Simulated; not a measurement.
## LaAlSn in the AlB2 type: electron–phonon coupling and resistivity

How good a conductor is LaAlSn in the AlB2 type when only phonons scatter, and how much computing does the answer need?

Program: an electronic-structure code. Level of theory: DFT PBEsol, scalar-relativistic, plane waves, PAW; PAW set soft_1. Results are calculated unless marked as measured.

The structure was built from a prototype and need not be the compound's stable phase.

## Step 1: The starting structure

The structure is hexagonal, space group P-6m2 (No. 187). Conventional cell: a = 4.458 Å, b = 4.458 Å, c = 4.681 Å, α = 90.00°, β = 90.00°, γ = 120.00°. La has 6 Sn at 3.48 Å and 6 Al at 3.48 Å nearest. Nearest to Al lie 3 Sn at 2.57 Å and 6 La at 3.48 Å. Nearest to Sn lie 3 Al at 2.57 Å and 6 La at 3.48 Å. Farther neighbours are not listed.

## Step 2: Relaxation

Lattice constant and positions set the bands and the force constants, so the cell is relaxed first.

input.yaml reads:

```yaml
crystal:
  lattice:
    - [4.45824, 0.0, 0.0]
    - [-2.22912, 3.86095, 0.0]
    - [0.0, 0.0, 4.68115]
  atoms:
    - { symbol: La, position: [0.0, 0.0, 0.0] }
    - { symbol: Al, position: [0.33333333, 0.66666667, 0.5] }
    - { symbol: Sn, position: [0.66666667, 0.33333333, 0.5] }
kpoints:
  mp_grid: { grid: [9, 9, 6] }
hamiltonian:
  xc: pbesol
  pseudopotentials: { kind: paw, paw: { folder: soft_1 }, xc_functional: pbe }
scf:
  occupations: { method: gaussian, width: 0.1 }
output:
  forces: true
  stress: true
  eigenvalues: true
relax:
  adjacent_minimum: "off"
  f_tol: 0.005
  max_steps: 80
  cell: { stress_tol: 0.05 }
```

The run is started by

```
$ dft run input.yaml --threads 4 --pin off --max-ram 12288MiB --backend cpu --events-out ev --progress --plain --runs-dir out
```

Numbers of over 12 decimals in the logs are rounded to 6 here.

Log:

```text
Engine: dft, aarch64-unknown-linux-gnu
Pseudopotentials: kind: paw
Pseudopotential: La, paw, valence charge 11, recommended cutoff 420 eV (normal), soft_1/La.paw
Pseudopotential: Al, paw, valence charge 3, recommended cutoff 420 eV (normal), soft_1/Al.paw
Pseudopotential: Sn, paw, valence charge 14, recommended cutoff 420 eV (normal), soft_1/Sn.paw
Functional definition: PBEsol
  exchange = pbesol_x
  correlation = pbesol_c
Crystal: 3 atoms, lattice volume = 80.577 Å³
Basis set: ecut = 420 eV, 1545 PW (Γ), exchange–correlation on 60×60×64 points (8 copies of the dense FFT grid, shifted against one another)
Bands: 18, of which v1, the nominal top of the filled ones, is band 14 counted from 1 (13 counted from 0)
Symmetry: 12 space group operations
Space group: P-6m2 (ITA 187), of the structure as read, at distance tolerance 4.3e-5 Å
k-points: 48 of 486 (time reversal used)
Non-local potential: La, projectors of the file, l = 0: 3, l = 1: 2, l = 2: 2, l = 3: 3
Non-local potential: Al, projectors of the file, l = 0: 2, l = 1: 2, l = 2: 1
Non-local potential: Sn, projectors of the file, l = 0: 2, l = 1: 2, l = 2: 2, l = 3: 1
PAW form: soft (Blöchl's): semilocal exchange-correlation on the pseudo side does not see the compensation charge
PAW frozen core: La, regenerated for the run's functional, and the local potential with it (the file was generated under x = pbe(κ = 0.804, μ = 0.219515), c = pbe(β = 0.066725))
PAW frozen core: Al, regenerated for the run's functional, and the local potential with it (the file was generated under x = pbe(κ = 0.804, μ = 0.219515), c = pbe(β = 0.066725))
PAW frozen core: Sn, regenerated for the run's functional, and the local potential with it (the file was generated under x = pbe(κ = 0.804, μ = 0.219515), c = pbe(β = 0.066725))
PAW one-centre angular grid: La, 590 points (default); XC on 64 Gauss nodes
PAW one-centre angular grid: Al, 110 points (default); XC on 64 Gauss nodes
PAW one-centre angular grid: Sn, 590 points (default); XC on 64 Gauss nodes
Initial density: superposition of atomic densities (chi_scale 0.1, normalization cell, long waves kept (reshape's long-wave potential 0.00 eV rms))
Initial wavefunctions: pseudopotential atomic-orbital guess
Functional: x = pbesol(κ = 0.804, μ = 0.123457), c = pbesol(β = 0.046)
SCF iter   1: F=—  HF=-12638.319192 eV  |F-HF|=—  |Δ(HF+E_count)|=         —  Δρ=3.46e-2  dr2=2.04e0  ethr=3.10e-3  ⟨swp⟩=5.9  Hψ=4582  notcnv=0
preconditioner: auto → Kerker (q_TF=auto, 2.288 Å⁻¹)  [metal: Δε(μ)=0.087 eV  Ē_g=13.244 eV  σ=0.100 eV  W_gap=0.43  n_scr=20 (ndim 8)  ℏωp=21.1 eV  f_vac=0.000  D(μ)=1.07/eV (n_scr^D=2)]
SCF iter   2: F=—  HF=-12637.763165 eV  |F-HF|=—  |Δ(HF+E_count)|=   5.56e-1  Δρ=1.82e-2  dr2=5.24e-1  ethr=3.10e-3  ⟨swp⟩=3.2  Hψ=2237  notcnv=0
SCF iter   3: F=—  HF=-12637.597837 eV  |F-HF|=—  |Δ(HF+E_count)|=   1.65e-1  Δρ=5.09e-3  dr2=4.18e-2  ethr=1.87e-3  ⟨swp⟩=3.0  Hψ=1388  notcnv=0
SCF iter   4: F=—  HF=-12637.583723 eV  |F-HF|=—  |Δ(HF+E_count)|=   1.41e-2  Δρ=8.99e-4  dr2=1.13e-3  ethr=1.49e-4  ⟨swp⟩=2.8  Hψ=1795  notcnv=0
SCF iter   5: F=—  HF=-12637.583443 eV  |F-HF|=—  |Δ(HF+E_count)|=   2.81e-4  Δρ=1.84e-4  dr2=6.22e-5  ethr=4.05e-6  ⟨swp⟩=2.1  Hψ=1587  notcnv=0
SCF iter   6: F=—  HF=-12637.583409 eV  |F-HF|=—  |Δ(HF+E_count)|=   3.35e-5  Δρ=5.03e-5  dr2=3.48e-6  ethr=2.22e-7  ⟨swp⟩=2.1  Hψ=1192  notcnv=0
SCF iter   7: F=—  HF=-12637.583408 eV  |F-HF|=—  |Δ(HF+E_count)|=   1.03e-6  Δρ=1.49e-5  dr2=2.83e-7  ethr=1.24e-8  ⟨swp⟩=2.0  Hψ=1495  notcnv=0
SCF iter   8: F=-12637.583408 eV  HF=-12637.583408 eV  |F-HF|=5.91e-9  |Δ(HF+E_count)|=   8.98e-8  Δρ=3.19e-6  dr2=1.02e-8  ethr=3.57e-10  ⟨swp⟩=9.0  Hψ=5523  notcnv=0
SCF 1 converged in 8 iterations: F = -12637.583408 eV  dr2 = 1.02e-8
  greatest PAW one-centre occupation: 0.990 electrons in one spin orbital (limit 2), on the Sn atom at site 2 (counted from 0), in its partial waves of l = 2
relax step   1: F+E_penalty+E_count = -12637.58340800 eV  Δ(F+E_penalty+E_count) = +0.000e0 eV  max|allowed force component| = 4.163e-17 eV/Å  Δτ_max = 0.0000 Å  P = -0.811 GPa  Ω = 80.577 Å³  (8 SCF iters, dr2 threshold 1.00e-7 eV, accepted)
Crystal: 3 atoms, lattice volume = 78.531 Å³
Basis set: ecut = 420 eV, 1533 PW (Γ), exchange–correlation on 60×60×64 points (8 copies of the dense FFT grid, shifted against one another)
Initial density: handed on by an earlier stage of this run
Initial wavefunctions: those handed on with the density
iter 1 solved again at ethr=5.89e-5 eV; its pass at ethr=3.10e-3 eV (dr2=1.65e-2 eV) is discarded
SCF iter   1: F=—  HF=-12637.693469 eV  |F-HF|=—  |Δ(HF+E_count)|=         —  Δρ=3.06e-3  dr2=1.70e-2  ethr=5.89e-5  ⟨swp⟩=2.0  Hψ=7868  notcnv=0
preconditioner: auto → Kerker (q_TF=auto, 2.297 Å⁻¹)  [metal: Δε(μ)=0.068 eV  Ē_g=14.688 eV  σ=0.100 eV  W_gap=0.34  n_scr=20 (ndim 8)  ℏωp=21.4 eV  f_vac=0.000  D(μ)=0.81/eV (n_scr^D=0)]
SCF iter   2: F=—  HF=-12637.689771 eV  |F-HF|=—  |Δ(HF+E_count)|=   3.70e-3  Δρ=1.95e-3  dr2=6.92e-3  ethr=5.89e-5  ⟨swp⟩=1.2  Hψ=893  notcnv=0
SCF iter   3: F=—  HF=-12637.687554 eV  |F-HF|=—  |Δ(HF+E_count)|=   2.22e-3  Δρ=2.60e-4  dr2=5.08e-5  ethr=2.47e-5  ⟨swp⟩=2.0  Hψ=1120  notcnv=0
SCF iter   4: F=—  HF=-12637.687549 eV  |F-HF|=—  |Δ(HF+E_count)|=   4.77e-6  Δρ=9.72e-5  dr2=1.29e-5  ethr=1.82e-7  ⟨swp⟩=2.1  Hψ=1555  notcnv=0
SCF iter   5: F=—  HF=-12637.687546 eV  |F-HF|=—  |Δ(HF+E_count)|=   2.89e-6  Δρ=2.65e-5  dr2=1.21e-6  ethr=4.60e-8  ⟨swp⟩=2.7  Hψ=1384  notcnv=0
SCF iter   6: F=-12637.687546 eV  HF=-12637.687546 eV  |F-HF|=5.91e-8  |Δ(HF+E_count)|=   3.40e-7  Δρ=8.04e-6  dr2=1.10e-7  ethr=1.07e-9  ⟨swp⟩=8.9  Hψ=5563  notcnv=0
SCF 2 converged in 6 iterations: F = -12637.687546 eV  dr2 = 1.10e-7
relax step   2: F+E_penalty+E_count = -12637.68754590 eV  Δ(F+E_penalty+E_count) = -1.041e-1 eV  max|allowed force component| = 9.869e-17 eV/Å  Δτ_max = 0.0000 Å  P = -0.298 GPa  Ω = 78.531 Å³  energy of the carried Pulay correction = +1.396e-4 eV  (6 SCF iters, dr2 threshold 3.00e-7 eV, accepted)
Crystal: 3 atoms, lattice volume = 76.797 Å³
Basis set: ecut = 420 eV, 1497 PW (Γ), exchange–correlation on 60×60×64 points (8 copies of the dense FFT grid, shifted against one another)
iter 1 solved again at ethr=5.30e-5 eV; its pass at ethr=3.10e-3 eV (dr2=1.48e-2 eV) is discarded
SCF iter   1: F=—  HF=-12637.722865 eV  |F-HF|=—  |Δ(HF+E_count)|=         —  Δρ=2.84e-3  dr2=1.52e-2  ethr=5.30e-5  ⟨swp⟩=1.9  Hψ=8046  notcnv=0
preconditioner: auto → Resta (q_TF=auto, 2.306 Å⁻¹)  ε∞=3.2  [insulator: Δε(μ)=0.146 eV  Ē_g=14.714 eV  σ=0.100 eV  W_gap=0.54  n_scr=20 (ndim 8)  ℏωp=21.6 eV  f_vac=0.000  D(μ)=0.61/eV (n_scr^D=0)  ε∞_Penn≈3.2]
SCF iter   2: F=—  HF=-12637.718519 eV  |F-HF|=—  |Δ(HF+E_count)|=   4.35e-3  Δρ=1.33e-3  dr2=2.69e-3  ethr=5.30e-5  ⟨swp⟩=2.2  Hψ=1181  notcnv=0
SCF iter   3: F=—  HF=-12637.717666 eV  |F-HF|=—  |Δ(HF+E_count)|=   8.53e-4  Δρ=2.14e-4  dr2=3.36e-5  ethr=9.59e-6  ⟨swp⟩=2.2  Hψ=1397  notcnv=0
SCF iter   4: F=—  HF=-12637.717650 eV  |F-HF|=—  |Δ(HF+E_count)|=   1.57e-5  Δρ=6.62e-5  dr2=2.48e-6  ethr=1.20e-7  ⟨swp⟩=2.3  Hψ=1511  notcnv=0
SCF iter   5: F=-12637.717650 eV  HF=-12637.717650 eV  |F-HF|=9.88e-8  |Δ(HF+E_count)|=   9.88e-8  Δρ=1.17e-5  dr2=1.18e-7  ethr=1.07e-9  ⟨swp⟩=9.5  Hψ=5957  notcnv=0
SCF 3 converged in 5 iterations: F = -12637.717650 eV  dr2 = 1.18e-7
relax step   3: F+E_penalty+E_count = -12637.71764995 eV  Δ(F+E_penalty+E_count) = -3.010e-2 eV  max|allowed force component| = 6.785e-17 eV/Å  Δτ_max = 0.0000 Å  P = +0.384 GPa  Ω = 76.797 Å³  energy of the carried Pulay correction = +2.605e-4 eV  (5 SCF iters, dr2 threshold 3.00e-7 eV, accepted)
[...]
relax step   4: F+E_penalty+E_count = -12637.71792302 eV  Δ(F+E_penalty+E_count) = -2.731e-4 eV  max|allowed force component| = 8.635e-17 eV/Å  Δτ_max = 0.0000 Å  P = -0.265 GPa  Ω = 77.467 Å³  energy of the carried Pulay correction = +2.165e-4 eV  (4 SCF iters, dr2 threshold 3.00e-7 eV, accepted)
[...]
relax step   5: F+E_penalty+E_count = -12637.71823004 eV  Δ(F+E_penalty+E_count) = -3.070e-4 eV  max|allowed force component| = 1.028e-16 eV/Å  Δτ_max = 0.0000 Å  P = -0.002 GPa  Ω = 77.187 Å³  energy of the carried Pulay correction = +2.349e-4 eV  (4 SCF iters, dr2 threshold 2.71e-7 eV, accepted)
Basis set: ecut = 420 eV, 1509 PW (Γ), exchange–correlation on 64×64×60 points (8 copies of the dense FFT grid, shifted against one another)
Initial wavefunctions: pseudopotential atomic-orbital guess (no wavefunctions were taken with the density)
iter 1 solved again at ethr=4.22e-7 eV; its pass at ethr=3.10e-3 eV (dr2=1.18e-4 eV) is discarded
SCF iter   1: F=—  HF=-12637.718230 eV  |F-HF|=—  |Δ(HF+E_count)|=         —  Δρ=3.59e-5  dr2=1.13e-7  ethr=4.22e-7  ⟨swp⟩=3.3  Hψ=7366  notcnv=0
eigensolver tolerance schedule: the retry pair's looser diagonalisation over-reported the residual by 1047.71 of it (diagonalisation noise at 0.17 of the residual, at the tolerance the schedule requests for it); recorded, not acted on — ethr = c·dr2/N_el stays at c = 1.0e-1
preconditioner: auto → Kerker (q_TF=auto, 2.304 Å⁻¹)  [metal: Δε(μ)=0.117 eV  Ē_g=14.757 eV  σ=0.100 eV  W_gap=0.48  n_scr=20 (ndim 8)  ℏωp=21.6 eV  f_vac=0.000  D(μ)=0.65/eV (n_scr^D=0)]
SCF iter   2: F=—  HF=-12637.718241 eV  |F-HF|=—  |Δ(HF+E_count)|=   1.12e-5  Δρ=1.89e-5  dr2=3.63e-8  ethr=4.02e-10  ⟨swp⟩=2.7  Hψ=1592  notcnv=0
SCF iter   3: F=—  HF=-12637.718241 eV  |F-HF|=—  |Δ(HF+E_count)|=   7.51e-8  Δρ=9.93e-7  dr2=1.41e-9  ethr=1.30e-10  ⟨swp⟩=2.1  Hψ=1346  notcnv=0
SCF iter   4: F=—  HF=-12637.718241 eV  |F-HF|=—  |Δ(HF+E_count)|=  3.13e-10  Δρ=5.42e-7  dr2=3.79e-10  ethr=5.02e-12  ⟨swp⟩=2.4  Hψ=1501  notcnv=0
SCF iter   5: F=-12637.718241 eV  HF=-12637.718241 eV  |F-HF|=3.64e-12  |Δ(HF+E_count)|=  9.46e-11  Δρ=9.39e-8  dr2=8.59e-12  ethr=1.00e-12  ⟨swp⟩=5.5  Hψ=4986  notcnv=0
SCF 6 converged in 5 iterations: F = -12637.718241 eV  dr2 = 8.59e-12
relax step   6: F+E_penalty+E_count = -12637.71824144 eV  Δ(F+E_penalty+E_count) = -1.141e-5 eV  max|allowed force component| = 1.028e-16 eV/Å  Δτ_max = 0.0000 Å  P = -0.002 GPa  Ω = 77.187 Å³  stress off target by 2.51e-3 GPa  SCF on the basis re-selected at this cell (its energy is not comparable with the rows above)  (5 SCF iters)
basis re-selected at this cell: Δ(F+E_penalty+E_count) = -1.141e-5 eV, ΔP = +0.000 GPa vs the last step (what re-selecting the basis moved, of the pressure what is left beyond the Pulay correction that the steps carried, after the strain that the cell walked since its last selection, with what the two solves' SCF thresholds leave and, on support functions, any second-order correction that the steps lacked; it is no measure of the basis error at this ecutwfc). The dense FFT grid was sized anew with the basis: this SCF ran on 32×32×30 points, the steps before it on 30×30×32, so part of this shift can come from that change (see relax.cell in the input reference). [rest of the remark cut]
SCF converged after 5 iterations
Free energy (F): -12637.718241 eV
Harris-Foulkes:  -12637.718241 eV  (|F-HF|=3.64e-12)
Internal energy: -12637.714994 eV  (E = F + TS)
E sigma→0 (E₀):  -12637.716618 eV
Entropy (-TS):   -0.003247 eV (-1.082 meV/atom)
Fermi energy:    10.791816 eV
--- Per-component energies (eV) ---
  E_band       = -114.220939
  E_kinetic    = 378.333892
  E_local      = -1519.547014  (includes V_loc(G=0)·N_el)
  E_nonlocal   = 245.643073
  E_hartree    = 719.888742
  E_xc         = -304.865678
  E_vxc        = -255.757823  (∫ρ·V_xc dr)
  E_paw        = -10082.079949  (= ΣΔE_a)
  E_vpaw       = -402.670838  (= ΣTr[D̂ρ^β])
  E_aug_tail   = 0.000291  (compensation charges beyond the density's cutoff)
  E_ewald      = -2075.561367
  E_core_change = 0.473015  (= ΣΔE_core)
  E_smearing   = -0.003247  (= −TS)
  E_closure    = -0.000000  (closes the sum)
  Σ components = -12637.718241   (vs F -12637.718241, Δ=0.00e0)
--- Forces (eV/Å), atoms counted from 1 ---
  atom   1  La     0.00000000     0.00000000     0.00000000
  atom   2  Al    -0.00000000    -0.00000000    -0.00000000
  atom   3  Sn     0.00000000     0.00000000     0.00000000
  max |Σ_I F_I| component: 5.86e-17 eV/Å
--- Stress (GPa, compression-positive) ---
       -0.001660      -0.000000       0.000000
       -0.000000      -0.001660       0.000000
        0.000000       0.000000      -0.002506
  P = ⅓ Tr σ = -0.0019 GPa (-0.019 kbar)
--- Band table (eV; the first three rows and the last of 48) ---
  k-point 0: bands = [... 10 lower, 8.5595, 8.5595, 9.8579, 10.0935, 10.1946, 11.8981, 11.8981, 12.4855]
  k-point 1: bands = [... 10 lower, 8.6465, 8.7229, 8.7229, 10.2437, 11.0520, 11.3548, 11.3548, 12.4148]
  k-point 2: bands = [... 10 lower, 7.1998, 9.1252, 9.1252, 10.6350, 10.6350, 10.7977, 12.0250, 12.0437]
  k-point 47: bands = [... 10 lower, 4.6408, 7.9637, 8.7576, 9.5102, 12.1661, 12.1976, 12.2918, 12.4615]
--- Relaxed structure (5 steps of the walk, 5 accepted, 1 SCFs on fresh bases) ---
  F+E_penalty+E_count = -12637.71824144 eV   max|allowed force component| = 1.028e-16 eV/Å   (the final SCF, on the basis selected at the relaxed cell)
  cell:  # Å, volume = 77.1869 Å³
    - [4.573395, 1.2784664692099573e-17, 0]
    - [-2.286697, 3.960676, 0]
    - [0, 0, 4.261238]
  atoms:
    - { symbol: La, position: [0, 0, 0] }
    - { symbol: Al, position: [0.333333, 0.666667, 0.500000] }
    - { symbol: Sn, position: [0.666667, 0.333333, 0.500000] }
```

It took 13 s on 4 threads of Arm Neoverse V2, shared host; peak memory 0.47 GiB.

The steps of the relaxation:

```csv
step,energy less that of the first step (eV),largest force component (eV/Å),pressure (GPa),volume (Å³)
1,0.0000,0.0000,-0.81,80.58
2,-0.1041,0.0000,-0.30,78.53
3,-0.1342,0.0000,0.38,76.80
4,-0.1345,0.0000,-0.27,77.47
5,-0.1348,0.0000,0.00,77.19
6*,-0.1348,0.0000,0.00,77.19
```

Relaxation steps marked * repeat the geometry before them on a plane-wave basis chosen anew for their cell, so energy and pressure can jump there.

The run keeps the 12 symmetry operations that it works with, so distortions that break them were not tested.

```csv
"conventional cell, symmetrised",before,after,change
a (Å),4.458,4.573,+2.6 %
b (Å),4.458,4.573,+2.6 %
c (Å),4.681,4.261,-9.0 %
volume (Å³/atom),26.86,25.73,-4.2 %
```

Final coordinates:

```xyz
3
Lattice="4.5734 0.0000 0.0000 -2.2867 3.9607 0.0000 0.0000 0.0000 4.2612" Properties=species:S:1:pos:R:3 pbc="T T T"
La    0.0000    0.0000    0.0000
Al    0.0000    2.6405    2.1306
Sn    2.2867    1.3202    2.1306
```

Numbers from this step:

| Property | Result |
| --- | --- |
| pressure | -0.001942 GPa |
| volume per atom | 25.73 Å³/atom |
| metallic on mesh | yes |
| gap on the k-mesh | 0 eV |

The largest force is now zero by symmetry and the largest stress component 0.0025 GPa.

## Step 3: Relaxing tightly for phonons

No force is left; the cell is relaxed once more with another smearing and tight thresholds.

input.yaml, the sections that differ from step 2:

```yaml
crystal:
  lattice:
    - [4.5733945441, 0.0, 0.0]
    - [-2.2866972721, 3.9606758567, 0.0]
    - [0.0, 0.0, 4.261237816]
  atoms:
    - { symbol: La, position: [0.0, 0.0, 0.0] }
    - { symbol: Al, position: [0.3333333333, 0.6666666667, 0.5] }
    - { symbol: Sn, position: [0.6666666667, 0.3333333333, 0.5] }
scf:
  occupations: { method: methfessel_paxton, width: 0.2 }
relax:
  adjacent_minimum: "off"
  f_tol: 0.001
  max_steps: 60
  cell: { stress_tol: 0.01 }
# kpoints, hamiltonian, output: as in step 2
```

Log:

```text
[the first part of the log is left out]
  E_paw        = -10082.068302  (= ΣΔE_a)
  E_vpaw       = -402.657054  (= ΣTr[D̂ρ^β])
  E_aug_tail   = 0.000291  (compensation charges beyond the density's cutoff)
  E_ewald      = -2075.951455
  E_core_change = 0.473015  (= ΣΔE_core)
  E_smearing   = 0.003500  (= −TS)
  E_closure    = 0.000000  (closes the sum)
  Σ components = -12637.715540   (vs F -12637.715540, Δ=0.00e0)
[...]
--- Stress (GPa, compression-positive) ---
        0.007954       0.000000      -0.000000
        0.000000       0.007954       0.000000
       -0.000000       0.000000       0.006202
  P = ⅓ Tr σ = 0.0074 GPa (0.074 kbar)
--- Band table (eV; the first three rows and the last of 48) ---
[...]
--- Relaxed structure (2 steps of the walk, 2 accepted, 1 SCFs on fresh bases) ---
[...]
cell:  # Å, volume = 77.1456 Å³
    - [4.574388, 2.887364495219761e-11, 0.0]
    - [-2.287194, 3.961536, 0.0]
    - [0.0, 0.0, 4.257107]
  atoms:
    - { symbol: La, position: [0, 0, 0.0] }
    - { symbol: Al, position: [0.333333, 0.666667, 0.500000] }
    - { symbol: Sn, position: [0.666667, 0.333333, 0.500000] }
```

The job ended after 6.2 s (4 threads; peak memory 0.46 GiB; 23 s of CPU time).

Little changed from the start: no atom moved by 0.005 Å and no cell edge by 0.1 %.

Numbers from this step:

```yaml
pressure: 0.007370 GPa
volume_per_atom: 25.72 Å³/atom
```

The largest force is now zero by symmetry and the largest stress component 0.0080 GPa, small enough for phonons.

(Part 1 of 4 ends here.)

[Logs are printed without paths, hosts, clocks, repeated set-up lines and the standing remarks that a program may print on its own settings, such as how far it seeks lower states.]

[Hosts, paths, dates, database ids (printed as entryN), source tags and the programs' standing remarks are cut or masked in the printed files.]
